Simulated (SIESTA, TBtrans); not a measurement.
# 2 layers of CdO(001) between Ta(100) leads (relaxed at zero bias, lead layers held): electron transport, first of a series, part 2 of 2

Aim: the trend of the conductance over a series that starts from 2 layers of CdO(001) between Ta(100) leads (relaxed at zero bias, lead layers held). The current runs along the third cell vector; the first and last atoms are layers of the leads.

SIESTA 5.4.2 and TBtrans 5.4.2; PBE, numerical atomic orbitals (DZP), PseudoDojo norm-conserving files converted to PSML; Green functions with half-infinite leads (the session's first sound run).

So far, conductance (G₀): step 5 (T(E) at 0 V, 16 atoms, case layers 2) 0.0514. Also open channels of the lead: step 5 2.56.

### 6. The junction at zero bias, 19 atoms, case layers 3

This step: PBE, numerical atomic orbitals (DZP), PseudoDojo norm-conserving files converted to PSML; periodic run of the junction (SIESTA 5.4.2).

System of this step: 3 layers of CdO(001) between Ta(100) leads as built, then relaxed. The cell holds 19 atoms: 13 Ta, 3 O and 3 Cd. Its edges and angles: a = 3.320 Å, b = 3.320 Å, c = 29.020 Å, α = 90.0°, β = 90.0°, γ = 90.0°. Regions: left electrode layer, 4 atoms (4 Ta); scattering region, 11 atoms (5 Ta, 3 O and 3 Cd); right electrode layer, 4 atoms (4 Ta). The structure's axis is c.

Changed here: layers 3.

DEV.fdf

```
SystemLabel DEV
NumberOfAtoms 19
NumberOfSpecies 3
%block ChemicalSpeciesLabel
  1 73 Ta
  2 8 O
  3 48 Cd
%endblock ChemicalSpeciesLabel
LatticeConstant 1.0 Ang
%block LatticeVectors
  3.320000 0.000000 0.000000
  0.000000 3.320000 0.000000
  0.000000 0.000000 29.020000
%endblock LatticeVectors
AtomicCoordinatesFormat Ang
%block AtomicCoordinatesAndAtomicSpecies
  0.000000 0.000000 0.830000 1
  1.660000 1.660000 2.490000 1
  0.000000 0.000000 4.150000 1
  1.660000 1.660000 5.810000 1
  0.000000 0.000000 7.549028 1
  1.660000 1.660000 9.061088 1
  1.660000 1.660000 11.200934 2
  0.000000 0.000000 11.060094 3
  0.000000 0.000000 13.663412 2
  1.660000 1.660000 13.678190 3
  1.660000 1.660000 16.125170 2
  0.000000 0.000000 16.292326 3
  1.660000 1.660000 18.260958 1
  0.000000 0.000000 19.766165 1
  1.660000 1.660000 21.485471 1
  0.000000 0.000000 23.210000 1
  1.660000 1.660000 24.870000 1
  0.000000 0.000000 26.530000 1
  1.660000 1.660000 28.190000 1
%endblock AtomicCoordinatesAndAtomicSpecies
XC.Functional GGA
XC.Authors PBE
PAO.BasisSize DZP
PAO.EnergyShift 0.01 Ry
PAO.SplitNorm 0.15
Mesh.Cutoff 300 Ry
ElectronicTemperature 300 K
Spin non-polarized
MaxSCFIterations 200
SCF.MustConverge true
SCF.DM.Tolerance 0.0001
SCF.H.Tolerance 0.001 eV
SCF.Mixer.Method Pulay
SCF.Mixer.Weight 0.05
SCF.Mixer.History 10
WriteMullikenPop 1
%block kgrid.MonkhorstPack
  8 0 0 0.0
  0 8 0 0.0
  0 0 2 0.0
%endblock kgrid.MonkhorstPack
%block TS.Elecs
  Left
  Right
%endblock TS.Elecs
%block TS.Elec.Left
  HS ELEC.TSHS
  DM-init bulk
  chemical-potential Left
  semi-inf-direction -A3
  electrode-position 1
  bulk true
  Eta 0.0001 eV
  Out-of-core true
  tbt.Out-of-core false
%endblock TS.Elec.Left
%block TS.Elec.Right
  HS ELEC.TSHS
  DM-init bulk
  chemical-potential Right
  semi-inf-direction +A3
  electrode-position end -1
  bulk true
  Eta 0.0001 eV
  Out-of-core true
  tbt.Out-of-core false
%endblock TS.Elec.Right
%block TS.ChemPots
  Left
  Right
%endblock TS.ChemPots
%block TS.ChemPot.Left
  mu V/2
  contour.eq
    begin
      C-Left
      T-Left
    end
%endblock TS.ChemPot.Left
%block TS.Contour.C-Left
  part circle
  from -130.0 eV + V/2 to -10 kT + V/2
  points 40
  method g-legendre
%endblock TS.Contour.C-Left
%block TS.Contour.T-Left
  part tail
  from prev to inf
  points 10
  method g-fermi
%endblock TS.Contour.T-Left
%block TS.ChemPot.Right
  mu -V/2
  contour.eq
    begin
      C-Right
      T-Right
    end
%endblock TS.ChemPot.Right
%block TS.Contour.C-Right
  part circle
  from -130.0 eV - V/2 to -10 kT - V/2
  points 40
  method g-legendre
%endblock TS.Contour.C-Right
%block TS.Contour.T-Right
  part tail
  from prev to inf
  points 10
  method g-fermi
%endblock TS.Contour.T-Right
TS.Elecs.Neglect.Principal true
TS.Contours.Eq.Pole 2.5 eV
%block TS.Contours.nEq
  neq
%endblock TS.Contours.nEq
%block TS.Contour.nEq.neq
  part line
  from -|V|/2 - 5 kT to |V|/2 + 5 kT
  delta 0.02 eV
  method mid-rule
%endblock TS.Contour.nEq.neq
Diag.ParallelOverK true
SaveElectrostaticPotential true
DM.UseSaveDM true
SolutionMethod diagon
TS.HS.Save true
```

Launch:

```
$ OMP_NUM_THREADS=1 mpirun -n 4 siesta DEV.fdf > s1.scf0.out
```

Elapsed: 2.2 min, on 4 MPI ranks of Arm Neoverse V1, shared host; peak memory 1.1 GiB.

This step gave:

| Item | Value |
| --- | --- |
| free energy | -38677.9386 eV |
| Fermi energy | -3.072 eV |
| orbitals | 343 |
| lead step | 0.01262 eV |

Counted from each run's Fermi level, the end layer's on-site energies lie 0.013 eV from those of the bulk electrode, a small step on average.

### 7. T(E) at 0 V, 19 atoms, case layers 3

This step: PBE, numerical atomic orbitals (DZP), PseudoDojo norm-conserving files converted to PSML; Hamiltonian of the periodic cell between leads' self-energies (TBtrans 5.4.2).

TBT.fdf

```
TS.Voltage 0 eV
TBT.HS DEV.TSHS
%block TBT.k
  16 0 0 0.0
  0 16 0 0.0
  0 0 1 0.0
%endblock TBT.k
%block TBT.Contour.line
  from -1.02 eV to 1.02 eV
  delta 0.04 eV
  method mid-rule
%endblock TBT.Contour.line
TBT.T.Bulk true
TBT.DOS.Gf true
TBT.T.Eig 0
TBT.Elecs.Eta 0.0001 eV
%include DEV.fdf
```

Launch:

```
$ OMP_NUM_THREADS=1 mpirun -n 4 tbtrans TBT.fdf > s1.tbt0.out
```

It took 1.7 min on 4 MPI ranks; peak memory 0.22 GiB.

One spin. Table of transmission by energy, zero at the Fermi level:

energy (eV), transmission and a bar:
```
   -1.000     0.0161 #####
   -0.920     0.0141 ####
   -0.800     0.0196 ######
   -0.720     0.0077 ##
   -0.600     0.0034 
   -0.520     0.0033 
   -0.440     0.0044 
   -0.320     0.0294 ##########
   -0.240     0.0273 #########
   -0.160     0.0312 ###########
   -0.040     0.0449 ################
    0.000     0.0499 ##################
    0.040     0.0390 #############
    0.160     0.0204 ######
    0.240     0.0180 ######
    0.320     0.0321 ###########
    0.440     0.0349 ############
    0.520     0.0578 #####################
    0.600     0.0343 ############
    0.640     0.0491 #################
    0.720     0.0258 ########
    0.760     0.0556 ####################
    0.800     0.0331 ###########
    0.920     0.0830 ##############################
    1.000     0.0706 #########################
```

The conductance is 0.0423 G0, 18 % under that of the case layers 2. That is a thermal mean; T at the Fermi level itself gives 0.0499 G0, and T(E) is not smooth near it. The layers next to the electrodes carry up to 4.7 times the density of states of their neighbours, as a mean over the energy window, which a clean join to the bulk electrodes would not give, so these densities of states aren't the junction's own. In two junctions of this kind that were run again with their own Hamiltonian in the electrode layers, the excess vanished and the conductance moved by 4 and 5 % (one of them with a smaller broadening too); single k-points can move more. Per area that is a resistance of 0.0336 Ω µm².

### 8. Transmission at zero bias, 20 atoms, case layers 4

System of this step: 4 layers of CdO(001) between Ta(100) leads as built, then relaxed. The cell holds 20 atoms: 12 Ta, 4 O and 4 Cd. Cell: a = 3.320 Å, b = 3.320 Å, c = 29.710 Å, α = 90.0°, β = 90.0°, γ = 90.0°. Regions: left electrode layer, 4 atoms (4 Ta); scattering region, 12 atoms (4 Ta, 4 O and 4 Cd); right electrode layer, 4 atoms (4 Ta). The structure's axis is c.

Changed here: layers 4. The self-consistent run for this step, of the same form as before, is left out; it ended after 31 cycles.

TBT.fdf is that of step 7.

Launch:

```
$ OMP_NUM_THREADS=1 mpirun -n 4 tbtrans TBT.fdf > s2.tbt0.out
```

Elapsed: 96 s, on 4 MPI ranks; peak memory 0.22 GiB.

One spin. Transmission against energy, zero at the Fermi level:

energy (eV), transmission and a bar:
```
   -1.000     0.0032 #
   -0.920     0.0016 
   -0.800     0.0016 
   -0.720     0.0020 
   -0.600     0.0150 #########
   -0.520     0.0109 ######
   -0.440     0.0020 
   -0.360     0.0217 #############
   -0.320     0.0102 ######
   -0.240     0.0087 #####
   -0.160     0.0083 ####
   -0.040     0.0356 ######################
    0.000     0.0288 ##################
    0.040     0.0126 #######
    0.160     0.0297 ##################
    0.240     0.0335 #####################
    0.320     0.0359 ######################
    0.440     0.0441 ###########################
    0.520     0.0205 ############
    0.600     0.0216 #############
    0.680     0.0420 ##########################
    0.720     0.0171 ##########
    0.800     0.0128 #######
    0.920     0.0230 ##############
    1.000     0.0480 ##############################
```

The conductance is 0.0232 G0, 0.45 times that of the case layers 2. That is a thermal mean; T at the Fermi level itself gives 0.0288 G0, and T(E) is not smooth near it. Per area that is a resistance of 0.0612 Ω µm².

### 9. T(E) at 0 V, 23 atoms, case layers 5

System of this step: 5 layers of CdO(001) between Ta(100) leads as built, then relaxed. The cell holds 23 atoms: 13 Ta, 5 O and 5 Cd. Its edges and angles: a = 3.320 Å, b = 3.320 Å, c = 33.720 Å, α = 90.0°, β = 90.0°, γ = 90.0°. Regions: left electrode layer, 4 atoms (4 Ta); scattering region, 15 atoms (5 Ta, 5 O and 5 Cd); right electrode layer, 4 atoms (4 Ta). The structure's axis is c.

Changed here: layers 5. The self-consistent run for this step, of the same form as before, is left out; it ended after 32 cycles.

TBT.fdf is that of step 8.

Launch:

```
$ OMP_NUM_THREADS=1 mpirun -n 4 tbtrans TBT.fdf > s3.tbt0.out
```

Elapsed: 99 s, on 4 MPI ranks; peak memory 0.24 GiB.

One spin. Table of transmission by energy, zero at the Fermi level:

```
energy (eV)  transmission
     -1.000       0.00218
     -0.920        8.3e-4
     -0.800        6.6e-4
     -0.720        3.5e-4
     -0.600        1.9e-4
     -0.520        6.9e-4
     -0.440       0.00207
     -0.400        0.0136
     -0.320        0.0121
     -0.240        0.0114
     -0.200        0.0320
     -0.160        0.0199
     -0.040        0.0349
      0.000        0.0216
      0.040        0.0379
      0.120        0.0412
      0.160        0.0400
      0.240        0.0305
      0.320        0.0202
      0.440        0.0130
      0.520       0.00558
      0.600       0.00313
      0.640        0.0279
      0.720       0.00660
      0.800        0.0171
      0.920        0.0549
      1.000        0.0720
```

The conductance is 0.0292 G0, 0.57 times that of the case layers 2. That is a thermal mean; T at the Fermi level itself gives 0.0216 G0, and T(E) is not smooth near it. The layers next to the electrodes carry up to 4.7 times the density of states of their neighbours, as a mean over the energy window, which a clean join to the bulk electrodes would not give, so these densities of states aren't the junction's own. In two junctions of this kind that were run again with their own Hamiltonian in the electrode layers, the excess vanished and the conductance moved by 4 and 5 % (one of them with a smaller broadening too); single k-points can move more. Per area that is a resistance of 0.0487 Ω µm².

### 10. Transmission at zero bias, 24 atoms, case layers 6

System of this step: 6 layers of CdO(001) between Ta(100) leads as built, then relaxed. The cell holds 24 atoms: 12 Ta, 6 O and 6 Cd. Cell: a = 3.320 Å, b = 3.320 Å, c = 34.410 Å, α = 90.0°, β = 90.0°, γ = 90.0°. Regions: left electrode layer, 4 atoms (4 Ta); scattering region, 16 atoms (4 Ta, 6 O and 6 Cd); right electrode layer, 4 atoms (4 Ta). The structure's axis is c.

Changed here: layers 6. The self-consistent run for this step, of the same form as before, is left out; it ended after 30 cycles.

TBT.fdf is that of step 9.

Launch:

```
$ OMP_NUM_THREADS=1 mpirun -n 4 tbtrans TBT.fdf > s4.tbt0.out
```

The job ended after 1.7 min (4 MPI ranks; peak memory 0.24 GiB).

One spin. The transmission by energy, zero at the Fermi level:

```
energy (eV)  transmission
     -1.000        2.0e-4
     -0.920        2.3e-4
     -0.880        3.0e-4
     -0.800       0.00102
     -0.720        2.5e-4
     -0.640        8.7e-4
     -0.600        5.5e-4
     -0.520        1.5e-4
     -0.440        1.6e-4
     -0.360        7.7e-4
     -0.320        0.0123
     -0.240       0.00112
     -0.160        0.0331
     -0.120        0.0330
     -0.040        0.0204
      0.000        0.0199
      0.040        0.0715
      0.120        0.0291
      0.160        0.0233
      0.240        0.0168
      0.320        0.0158
      0.360        0.0265
      0.440        0.0134
      0.480        0.0226
      0.520       0.00627
      0.600       0.00347
      0.640       0.00406
      0.720       0.00965
      0.800        0.0538
      0.880        0.0187
      0.920        0.0266
      1.000        0.0536
```

The conductance is 0.0324 G0, 0.63 times that of the case layers 2. That is a thermal mean; T at the Fermi level itself gives 0.0199 G0, and T(E) is not smooth near it. Per area that is a resistance of 0.0439 Ω µm².

### 11. Transmission at zero bias, 27 atoms, case layers 7

System of this step: 7 layers of CdO(001) between Ta(100) leads as built, then relaxed. The cell holds 27 atoms: 13 Ta, 7 O and 7 Cd. Its edges and angles: a = 3.320 Å, b = 3.320 Å, c = 38.420 Å, α = 90.0°, β = 90.0°, γ = 90.0°. Regions: left electrode layer, 4 atoms (4 Ta); scattering region, 19 atoms (5 Ta, 7 O and 7 Cd); right electrode layer, 4 atoms (4 Ta). The structure's axis is c.

Changed here: layers 7. The self-consistent run for this step, of the same form as before, is left out; it ended after 29 cycles.

TBT.fdf is that of step 10.

Launch:

```
$ OMP_NUM_THREADS=1 mpirun -n 4 tbtrans TBT.fdf > s5.tbt0.out
```

It took 99 s on 4 MPI ranks; peak memory 0.24 GiB.

One spin. The transmission by energy, zero at the Fermi level:

```
energy (eV)  transmission
     -1.000        1.3e-4
     -0.920        1.0e-4
     -0.800        7.7e-5
     -0.720       0.00275
     -0.600        8.3e-5
     -0.520       0.00407
     -0.440        1.4e-4
     -0.320        3.9e-4
     -0.240       0.00331
     -0.160       0.00357
     -0.040        0.0353
      0.000        0.0330
      0.040        0.0295
      0.160        0.0260
      0.240        0.0153
      0.320        0.0207
      0.440        0.0277
      0.520        0.0258
      0.560        0.0372
      0.600        0.0181
      0.720       0.00465
      0.800        0.0335
      0.920        0.0138
      1.000        0.0501
```

The conductance is 0.0298 G0, 0.58 times that of the case layers 2. The layers next to the electrodes carry up to 8.0 times the density of states of their neighbours, as a mean over the energy window, which a clean join to the bulk electrodes would not give, so these densities of states aren't the junction's own. In two junctions of this kind that were run again with their own Hamiltonian in the electrode layers, the excess vanished and the conductance moved by 4 and 5 % (one of them with a smaller broadening too); single k-points can move more. Per area that is a resistance of 0.0478 Ω µm².

### 12. The series together

The series side by side:

```
    case  conductance (G₀)
layers 2           0.05137
layers 3           0.04234
layers 4           0.02324
layers 5           0.02918
layers 6           0.03239
layers 7           0.02977
```

The runs together. Transmission against energy, zero at the Fermi level:

```
energy (eV)  layers 2  layers 3  layers 4  layers 5  layers 6  layers 7
     -1.000    0.0153    0.0161   0.00317   0.00218    2.0e-4    1.3e-4
     -0.920    0.0173    0.0141   0.00156    8.3e-4    2.3e-4    1.0e-4
     -0.840    0.0287    0.0136   0.00163   0.00485   0.00128    7.1e-5
     -0.760    0.0559   0.00952   0.00187    4.3e-4    3.2e-4    3.0e-4
     -0.680    0.0175    0.0128   0.00266    3.0e-4    2.5e-4    2.1e-4
     -0.600    0.0233   0.00339    0.0150    1.9e-4    5.5e-4    8.3e-5
     -0.520    0.0226   0.00326    0.0109    6.9e-4    1.5e-4   0.00407
     -0.440    0.0273   0.00439   0.00202   0.00207    1.6e-4    1.4e-4
     -0.400    0.0699   0.00533   0.00218    0.0136    3.1e-4    1.5e-4
     -0.360    0.0666    0.0220    0.0217   0.00747    7.7e-4    2.6e-4
     -0.280    0.0390    0.0231    0.0132   0.00367    5.7e-4    8.4e-4
     -0.200    0.0362    0.0315   0.00772    0.0320    0.0128    0.0149
     -0.120    0.0433    0.0312   0.00973    0.0101    0.0330   0.00433
     -0.040    0.0481    0.0449    0.0356    0.0349    0.0204    0.0353
      0.000    0.0503    0.0499    0.0288    0.0216    0.0199    0.0330
      0.040    0.0586    0.0390    0.0126    0.0379    0.0715    0.0295
      0.120    0.0516    0.0222    0.0166    0.0412    0.0291    0.0222
      0.200    0.0594    0.0193    0.0258    0.0359    0.0194    0.0166
      0.280    0.0313    0.0167    0.0369    0.0255    0.0152    0.0164
      0.360    0.0292    0.0213    0.0370    0.0153    0.0265    0.0156
      0.440    0.0443    0.0349    0.0441    0.0130    0.0134    0.0277
      0.520    0.0288    0.0578    0.0205   0.00558   0.00627    0.0258
      0.560    0.0918    0.0307    0.0242   0.00418   0.00345    0.0372
      0.600    0.0432    0.0343    0.0216   0.00313   0.00347    0.0181
      0.680    0.0541    0.0342    0.0420   0.00262   0.00569   0.00822
      0.720    0.0721    0.0258    0.0171   0.00660   0.00965   0.00465
      0.760    0.0340    0.0556    0.0178   0.00659    0.0212    0.0105
      0.840    0.0334    0.0456    0.0137    0.0222    0.0319    0.0205
      0.920    0.0746    0.0830    0.0230    0.0549    0.0266    0.0138
      1.000     0.106    0.0706    0.0480    0.0720    0.0536    0.0501
```

### 13. Trend over the series

This step: conductance over a series of junctions (SIESTA post-processed).

The members are gathered to read the trend.

Conductance against layers:

```
layers  conductance (G0 = 2e²/h, a cell)
  2.00                            0.0514
  3.00                            0.0423
  4.00                            0.0232
  5.00                            0.0292
  6.00                            0.0324
  7.00                            0.0298
```

### 14. The electrode run with other settings

This step: PBE, numerical atomic orbitals (QZVP), PseudoDojo norm-conserving files converted to PSML; periodic bulk run (SIESTA 5.4.2).

System of this step: principal layer of the lead. The cell holds 4 atoms: 4 Ta. Its edges and angles: a = 3.320 Å, b = 3.320 Å, c = 6.640 Å, α = 90.0°, β = 90.0°, γ = 90.0°. The structure's axis is c.

ELEC.fdf

```
SystemLabel ELEC
NumberOfAtoms 4
NumberOfSpecies 3
%block ChemicalSpeciesLabel
  1 73 Ta
  2 8 O
  3 48 Cd
%endblock ChemicalSpeciesLabel
LatticeConstant 1.0 Ang
%block LatticeVectors
  3.320000 0.000000 0.000000
  0.000000 3.320000 0.000000
  0.000000 0.000000 6.640000
%endblock LatticeVectors
AtomicCoordinatesFormat Ang
%block AtomicCoordinatesAndAtomicSpecies
  0.000000 0.000000 0.830000 1
  1.660000 1.660000 2.490000 1
  0.000000 0.000000 4.150000 1
  1.660000 1.660000 5.810000 1
%endblock AtomicCoordinatesAndAtomicSpecies
XC.Functional GGA
XC.Authors PBE
PAO.BasisSize QZVP
PAO.EnergyShift 0.01 Ry
PAO.SplitNorm 0.15
Mesh.Cutoff 300 Ry
ElectronicTemperature 300 K
Spin non-polarized
MaxSCFIterations 50
SCF.MustConverge true
SCF.DM.Tolerance 0.0001
SCF.H.Tolerance 0.001 eV
SCF.Mixer.Method Pulay
SCF.Mixer.Weight 0.05
SCF.Mixer.History 10
WriteMullikenPop 1
%block kgrid.MonkhorstPack
  8 0 0 0.0
  0 8 0 0.0
  0 0 14 0.0
%endblock kgrid.MonkhorstPack
Diag.ParallelOverK true
TS.HS.Save true
TS.DE.Save true
```

Launch:

```
$ OMP_NUM_THREADS=1 mpirun -n 4 siesta ELEC.fdf > s0.v0.lead.out
```

Wall time 0.53 s (4 MPI ranks); peak memory 0.24 GiB.

The input was rejected at the start.

The fault put into the input: an unknown basis size (basis = "QZVP").

The program knows SZ, DZ, TZ and their polarised forms alone.

### 15. Summary of results

```json
{
 "conductance, layers 2": "0.0514 G₀",
 "conductance, layers 7": "0.0298 G₀",
 "largest force component left on a free atom in the relaxation shown, at its settings": "0.0496 eV/Å"
}
```

**Reading.** The conductance goes from 0.0514 to 0.0298 G0 as the number of layers goes from 2 to 7, not monotonically: its largest value, 0.0514 G0, lies at 2 and its least, 0.0232 G0, at 4. In the case layers 2 the junction passes 2.0 % of what the lead's channels allow. In the case layers 6 T(E) doesn't run one way near the Fermi level; it lies from 0.020 to 0.072 within 0.08 eV. The transverse mesh and the energy step were not refined, so the conductance is not shown to be converged. The join to the bulk electrodes is poor in 4 of the transmission runs shown, as the density of states beside them shows, so differences of a few per cent between cases aren't significant. The barrier is strained to the lead's lattice, with one termination and registry; semilocal functionals give it too small a gap. Spin-orbit coupling is left out. Of the session's 26 records, 14 are not shown: repeated electrode runs and relaxations, cycles of the same form as earlier ones, some side tests of settings, or summaries that rest on unsound runs.

[Logs are printed without paths, hosts, clocks, repeated set-up lines and the standing remarks that a program may print on its own settings, such as how far it seeks lower states.]

[Hosts, paths, dates, database ids (printed as entryN), source tags and the programs' standing remarks are cut or masked in the printed files.]
